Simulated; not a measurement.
# Na on a BP sheet in every 18 sites: bands and core levels, part 2 of 3

Aim: core-level components, unfolded bands and work function of Na on a BP sheet in every 18 sites.

DFT, PBE, plane-wave PAW, default files, scalar-relativistic (the session's first sound run).

So far, work function, upper face (eV): step 3 (relaxation) 1.95. Also gap on the path (eV): step 2 (the plain sheet) 0.894.

In doubt: the core-hole state may not be the lowest (step 5), which bears on core levels.

## (4) Bands, DOS and potential (continued)

Maxima picked by a test of local sharpness, so broad peaks and shoulders can be missing; peaks within 0.45 eV of a curve's cut are left out. Valence peaks, by row:

| photon energy (eV) | binding energy (eV) | height (% of the maximum within 13 eV) | main shell | its share (%) |
| --- | --- | --- | --- | --- |
| 21.2 | 9 | 35.89 | B 2s | 37.96 |
| 21.2 | 6.6 | 42.3 | B 2p | 67.31 |
| 21.2 | 4.8 | 100 | B 2p | 76.17 |
| 21.2 | 3.1 | 69.13 | B 2p | 75.4 |
| 21.2 | 0.1 | 30.4 | B 2p | 92.45 |
| 60 | 26.55 | 206.7 | Na 2p | 99.87 |
| 60 | 12.25 | 61.47 | P 3s | 49.54 |
| 60 | 9 | 69.15 | B 2s | 45.91 |
| 60 | 7.15 | 47.34 | P 3p | 44.45 |
| 60 | 6.6 | 51.59 | P 3p | 46.02 |
| 60 | 4.8 | 100 | P 3p | 54.55 |
| 60 | 3.05 | 70 | P 3p | 60.73 |
| 60 | 2.55 | 58.34 | P 3p | 67.91 |
| 60 | 0.1 | 20.2 | B 2p | 69.42 |
| 400 | 26.55 | 182 | Na 2p | 99.82 |
| 400 | 12.2 | 90.45 | P 3s | 80.94 |
| 400 | 9 | 76.2 | P 3p | 58.71 |
| 400 | 7.15 | 51.28 | P 3p | 66.41 |
| 400 | 6.6 | 54.66 | P 3p | 70.28 |
| 400 | 4.8 | 100 | P 3p | 88.25 |
| 400 | 3.05 | 72.92 | P 3p | 94.35 |
| 400 | 2.5 | 67.08 | P 3p | 96.05 |
| 400 | 0.1 | 10.91 | P 3p | 82.63 |
| 1487 | 26.55 | 44.74 | Na 2p | 99.35 |
| 1487 | 12.2 | 100 | P 3s | 92.42 |
| 1487 | 9 | 39.94 | P 3p | 45.58 |
| 1487 | 7.2 | 28.18 | P 3p | 48.67 |
| 1487 | 6.65 | 29.04 | P 3p | 53.72 |
| 1487 | 4.85 | 43.88 | P 3p | 81.29 |
| 1487 | 3.05 | 29.85 | P 3p | 93.84 |
| 1487 | 2.5 | 27.36 | P 3p | 95.87 |
| 1487 | 0.1 | 4.304 | P 3p | 85.31 |
| 5950 | 26.55 | 8.628 | Na 2p | 97.04 |
| 5950 | 12.2 | 100 | P 3s | 97.01 |
| 5950 | 8.9 | 21.08 | P 3s | 53.2 |
| 5950 | 7.2 | 16.23 | P 3s | 65.84 |
| 5950 | 6.65 | 15.86 | P 3s | 63.19 |
| 5950 | 5.05 | 16.77 | P 3p | 50.97 |
| 5950 | 2.5 | 7.721 | P 3p | 88.7 |

From the Fermi level. Planar mean, electrostatic potential against z:

| z (Å) | planar mean, electrostatic potential (eV) |
| --- | --- |
| 0.00 | 3.04 |
| 0.45 | 3.58 |
| 0.90 | 3.98 |
| 1.35 | 3.98 |
| 1.79 | 3.98 |
| 2.09 | 3.98 |
| 2.54 | 3.98 |
| 2.99 | 3.98 |
| 3.44 | 3.98 |
| 3.89 | 3.97 |
| 4.34 | 3.96 |
| 4.78 | 3.90 |
| 5.23 | 3.65 |
| 5.68 | 2.71 |
| 5.98 | 0.874 |
| 6.43 | -7.38 |
| 6.88 | -20.2 |
| 7.33 | -17.2 |
| 7.77 | -3.69 |
| 8.22 | 1.47 |
| 8.67 | 2.19 |
| 9.12 | 1.51 |
| 9.57 | 1.71 |
| 10.02 | 2.02 |
| 10.32 | 2.05 |
| 10.76 | 2.06 |
| 11.21 | 2.06 |
| 11.66 | 2.06 |
| 12.11 | 2.06 |
| 12.56 | 2.06 |
| 13.01 | 2.06 |
| 13.46 | 2.06 |
| 13.90 | 2.06 |
| 14.20 | 2.06 |
| 14.65 | 2.06 |
| 15.10 | 2.06 |
| 15.55 | 2.33 |
| 16.00 | 2.87 |

The intensity has structure finer than the step of the table below, so its rows give means over 1 eV, whole bins alone (the curve runs from -28.5 to 1.38 eV). Peaks (eV: height): P K-beta -4.6: 99.9; P K-beta, E along x -8.9: 69.0, -4.9: 95.2; P K-beta, E along y -8.9: 68.9, -4.9: 95.2; P K-beta, E along z -2.5: 188; P L2,3 -12.2: 99.9.

Shapes are the site's partial DOS without matrix elements, which overweights lines from ligand s bands. The intensity by emission energy less the core level's binding energy, zero at the Fermi level; means over each step; 7 of 9 lines; values in % of the unpolarised maximum:

```
emission energy less the core level's binding energy (eV)  P K-beta  P K-beta, E along x  P K-beta, E along y  P K-beta, E along z  P L2,3     B K  B K, E along x
                                                      -28     0.181                0.200                0.200                0.144   0.173  0.0908           0.116
                                                      -27     0.212                0.230                0.230                0.176   0.204   0.121           0.144
                                                      -26     0.232                0.254                0.254                0.187   0.235   0.130           0.159
                                                      -25     0.245                0.276                0.276                0.181   0.271   0.127           0.166
                                                      -24     0.270                0.310                0.310                0.190   0.322   0.140           0.188
                                                      -23     0.305                0.354                0.354                0.207   0.391   0.162           0.220
                                                      -22     0.350                0.411                0.411                0.229   0.487   0.192           0.263
                                                      -21     0.408                0.485                0.485                0.255   0.623   0.233           0.322
                                                      -20     0.485                0.584                0.584                0.287   0.828   0.291           0.405
                                                      -19     0.590                0.723                0.723                0.325    1.16   0.378           0.531
                                                      -18     0.746                0.933                0.932                0.373    1.76   0.519           0.738
                                                      -17      1.01                 1.29                 1.29                0.432    3.08   0.784            1.13
                                                      -16      1.56                 2.09                 2.09                0.512    7.51    1.45            2.12
                                                      -15      3.29                 4.62                 4.62                0.633    32.9    4.49            6.66
                                                      -14      6.69                 9.65                 9.65                0.781    66.0    13.2            19.7
                                                      -13      8.77                 12.7                 12.7                0.944    82.2    24.4            36.5
                                                      -12      7.79                 11.1                 11.1                 1.15    88.7    31.1            46.5
                                                      -11      7.26                 10.2                 10.2                 1.45    26.4    10.5            15.6
                                                      -10      18.5                 26.8                 26.7                 1.96    7.25    5.95            8.70
                                                       -9      43.6                 63.9                 63.9                 2.85    10.4    14.7            21.7
                                                       -8      40.9                 59.1                 59.1                 4.59    12.1    18.5            27.2
                                                       -7      46.3                 64.9                 64.9                 9.15    10.5    32.3            47.1
                                                       -6      62.0                 77.0                 77.0                 32.0    9.01    49.8            66.3
                                                       -5      93.1                 91.8                 91.8                 95.9    6.54    90.4            96.8
                                                       -4      92.0                 70.0                 70.0                  136    3.20    84.2            76.4
                                                       -3      80.3                 35.0                 35.1                  171    1.20    62.6            39.2
                                                       -2      57.5                 9.49                 9.53                  153   0.568    29.0            4.69
                                                       -1      18.4                 3.96                 3.97                 47.1   0.370    5.70            1.53
                                                        0      7.43                 2.40                 2.40                 17.0   0.297    14.2           0.951
```

Window up to 2.3 eV. Shell moments, by row:

| element | shell | occupied states an atom | centre of occupied part (eV) | rms width of occupied part (eV) | centre up to the window's top (eV) | rms width up to the window's top (eV) |
| --- | --- | --- | --- | --- | --- | --- |
| B | 2s | 0.8798 | -10.42 | 3.097 | -8.954 | 4.942 |
| B | 2p | 2.756 | -6.099 | 3.54 | -4.669 | 4.27 |
| P | 3s | 1.083 | -12.23 | 2.282 | -10.98 | 4.578 |
| P | 3p | 3.276 | -5.413 | 2.729 | -4.674 | 3.308 |
| Na | 3s | 0.1232 | -8.652 | 4.904 | 0.1957 | 2.651 |
| Na | 2p | 5.99 | -26.55 | 0.108 | -26.55 | 0.108 |
| Na | 3p* | 0.7523 | -5.292 | 2.694 | 0.3171 | 3.154 |

Recipe: projected DOS times atomic cross section and asymmetry factor (unpolarised light, 90° from the beam), occupied states only, Fermi edge at 77 K, a Lorentzian width of 0.1 eV growing by 0.05 eV per eV of binding energy, and a resolution of 0.1 eV. Each atom is damped by exp[−depth/(λ cos θ)], θ = 0° from the normal, λ from the universal curve. Curves are cut 10 eV under the photon energy, above any shell that the free atom's threshold puts out of reach, or at the lower edge of the window: 11.2 eV at 21.2 eV, 28.6 eV at 60 eV, 28.6 eV at 400 eV, 28.6 eV at 1486.7 eV and 28.6 eV at 5950 eV. A star in tables and legends marks shells that hold the states left over by the projection (0.9 % of the filled ones), a stand-in for orbitals that the files don't project on. Matrix elements of the solid and inelastic losses aren't modelled, nor non-dipole terms, which matter above 3 keV.

Share of each shell in the spectrum's area (%), by photon energy:

```csv
shell,21.2 eV,60 eV,400 eV,1486.7 eV,5950 eV
B 2s,7.9,12.5,8.4,7.8,5.5
B 2p,67.7,15.6,1.3,0.3,0.1
P 3s,0.2,9.7,21.9,50.4,79.6
P 3p,24.1,24.3,37.1,27.5,10.8
Na 2p,0.0,37.6,31.2,13.9,3.9
```

States with weight above 0.08 nearest the zero at K of the zone, within the window kept, -9.5 to 2.1 eV (levels that the program groups as degenerate share a row):

| E (eV) | weight, total | spin |
| --- | --- | --- |
| -7.42 | 0.50 | down |
| -7.42 | 0.50 | up |
| -1.30 | 0.49 | down |
| -1.30 | 0.49 | down |
| -1.30 | 0.49 | up |
| -1.30 | 0.49 | up |
| -0.37 | 0.49 | down |
| -0.37 | 0.49 | down |
| -0.37 | 0.49 | up |
| -0.37 | 0.49 | up |

States with weight above 0.08 nearest the zero at Γ of the zone, within the window kept, -9.5 to 2.1 eV (levels that the program groups as degenerate share a row):

```csv
E (eV),"weight, total",spin
-5.48,0.96,down
-5.48,0.96,up
-2.79,0.99,down
-2.79,0.99,up
-2.78,0.99,down
-2.78,0.99,up
0.72,0.67,down
0.72,0.67,up
```

States with weight above 0.08 nearest the zero at M of the zone, within the window kept, -9.5 to 2.1 eV (levels that the program groups as degenerate share a row):

| E (eV) | weight, total | spin |
| --- | --- | --- |
| -4.79 | 0.98 | down |
| -4.79 | 0.98 | up |
| -2.66 | 0.18 | down |
| -2.66 | 0.18 | up |
| -2.27 | 0.81 | down |
| -2.27 | 0.81 | up |
| 0.16 | 0.96 | down |
| 0.16 | 0.96 | up |
| 1.65 | 0.99 | down |
| 1.65 | 0.99 | up |

The largest force component on a free atom is 0.070 eV/Å, so the geometry isn't quite at rest for these settings. The work function differs by 0.11 eV from that of the relaxation's coarser mesh, a measure of the mesh error. The starting moments died away, so the state found is non-magnetic. At the Fermi level the DOS is 4.13 states/eV a cell, and on the broadened curves B 2p holds 69 % of the total there.

## (5) Core levels by total-energy differences

XPS shifts tell sites apart. Each chosen atom gets a core hole in a self-consistent pass of its own.

input.yaml

```yaml
crystal:
  lattice:
    - [9.63, 0.0, 0.0]
    - [-4.815, 8.3398246384, 0.0]
    - [0.0, 0.0, 16.1467536359]
  atoms:
    - { symbol: Na_h, position: [-0.0007297864, 0.6669808545, 0.5681409143], spin: 0.3 }
    - { symbol: P, position: [0.5547092829, 0.7778257428, 0.4374701614] }
    - { symbol: P_h, position: [0.8873796231, 0.4432070439, 0.4294260634], spin: 0.3 }
    - { symbol: P, position: [0.887452665, 0.7787589107, 0.4292025016], spin: 0.3 }
    - { symbol: B, position: [0.4436724988, 0.2224566685, 0.4379156819] }
    - { symbol: B_h, position: [0.7765704016, 0.5555399374, 0.4331852441], spin: 0.3 }
    - { symbol: P, position: [0.8881710445, 0.1113294931, 0.4375692931] }
    - { symbol: P_h, position: [0.2217111544, 0.1117957635, 0.4381478035] }
    - { symbol: P, position: [0.5543687946, 0.444441273, 0.4380466659], spin: 0.3 }
    - { symbol: B, position: [0.4435600184, 0.5555231782, 0.4377103652] }
    - { symbol: B_h, position: [0.1104507996, 0.2224330474, 0.4378210335] }
    - { symbol: B, position: [0.4445899989, 0.8894383054, 0.4370444692] }
    - { symbol: B, position: [0.1106171394, 0.8895479145, 0.4332693622] }
    - { symbol: P, position: [0.5547413409, 0.1113187423, 0.4376555138] }
    - { symbol: P, position: [0.2228684169, 0.7786608724, 0.4293617977] }
    - { symbol: P, position: [0.2216318181, 0.4444112207, 0.4379708857] }
    - { symbol: B, position: [0.1105769208, 0.5554579621, 0.4330933513] }
    - { symbol: B, position: [0.7765548013, 0.2214413994, 0.4370477513] }
    - { symbol: B_h, position: [0.7765116722, 0.8894768253, 0.4369373278] }
magnetization:
  spin_polarized: true
kpoints:
  mp_grid: { grid: [6, 6, 1] }
scf:
  occupations: { method: fermi_dirac, width: 0.03 }
  n_extra_bands: 15
hamiltonian:
  xc: pbe
  pseudopotentials: { kind: paw }
output:
  forces: true
  write_potential: true
  volumetric_format: []
  core_levels:
    shells: { B_h: "1s", Na_h: "1s", P_h: "2p" }
    counted_from: fermi_level
efield:
  axis: 3
  dipole_correction: true
```

The run is started by

```sh
dft run input.yaml --threads 8 --pin off --max-ram 12288MiB --backend cpu --events-out ev --progress --plain --runs-dir out
```

The job ended after 9.7 min (8 threads of Arm Neoverse V2, shared host; peak memory 4.6 GiB).

Each level is the free energy with the hole less that without it. The electron goes to the Fermi level, so the difference is a binding energy from E_F. The hole's nearest image is 9.6 Å away.

```
atom                region  shell  level (eV)  shift (eV)  potential at nucleus, shift (V)     j lines (eV)                    doubts
 Na1  outermost added atom     1s     1070.86           -                            +0.00                -  stability check not made
  P3        2.9 Å from Na1     2p      130.04       +0.15                            +0.17  130.62 / 129.75  stability check not made
  B6        2.9 Å from Na1     1s      187.86       +0.06                            +0.14                -  stability check not made
  P8        4.3 Å from Na1     2p      129.89       +0.00                            +0.00  130.47 / 129.60  stability check not made
 B11        5.3 Å from Na1     1s      187.79       -0.00                            -0.01                -  stability check not made
 B19        4.3 Å from Na1     1s      187.80       +0.00                            +0.00                -  stability check not made
```

Levels of p, d and f shells are means over their two j lines, weighted by degeneracy; the splitting comes from the atom's own solve. Shifts count from the last listed atom of each element. A higher potential at the nucleus binds core electrons more tightly, so that column is a rough initial-state shift.

The P 2p lines of the listed atoms alone (other atoms of the cell aren't counted), as Gaussians 0.8 eV wide, no depth weighting. Table of intensity by P 2p level; read off at these points:

P 2p level (eV), intensity (%) and a bar:
```
    128.1          0 
    128.2          0 
    128.3          0 
    128.4          0 
    128.5          0 
    128.6          1 
    128.7          2 #
    128.8          4 #
    128.9          8 ##
    129.0         15 #####
    129.1         25 ########
    129.2         39 ############
    129.3         55 #################
    129.4         72 ######################
    129.5         87 ##########################
    129.6         97 #############################
    129.7        100 ##############################
    129.8         96 #############################
    129.9         88 ##########################
    130.0         77 #######################
    130.1         68 ####################
    130.2         61 ##################
    130.3         57 #################
    130.4         56 #################
    130.5         54 ################
    130.6         51 ###############
    130.7         45 ##############
    130.8         38 ###########
    130.9         29 #########
    131.0         21 ######
    131.1         14 ####
    131.2          8 ##
    131.3          5 #
    131.4          2 #
    131.5          1 
    131.6          0 
    131.7          0 
    131.8          0 
    131.9          0 
    132.0          0
```

The B 1s lines of the listed atoms alone (other atoms of the cell aren't counted), as Gaussians 0.3 eV wide, no depth weighting. Table of intensity by B 1s level; read off at these points:

```
B 1s level (eV)  intensity (%)
         187.20        0.00140
         187.30         0.0406
         187.40          0.637
         187.50           5.46
         187.60           25.9
         187.70           68.0
         187.80           99.3
         187.82          100.0
         187.90           81.3
         188.00           37.4
         188.10           9.71
         188.20           1.42
         188.30          0.116
         188.40        0.00527
```

The starting moments have collapsed: the run ends non-magnetic.

(Part 2 of 3 ends here.)

[Logs are printed without paths, hosts, clocks, repeated set-up lines and the standing remarks that a program may print on its own settings, such as how far it seeks lower states.]

[Hosts, paths, dates, database ids (printed as entryN), source tags and the programs' standing remarks are cut or masked in the printed files.]

[Maps of the electrostatic potential energy from the program leave out the sawtooth potential of an applied field or a dipole correction, so their vacuum need not be flat; work functions include it.]
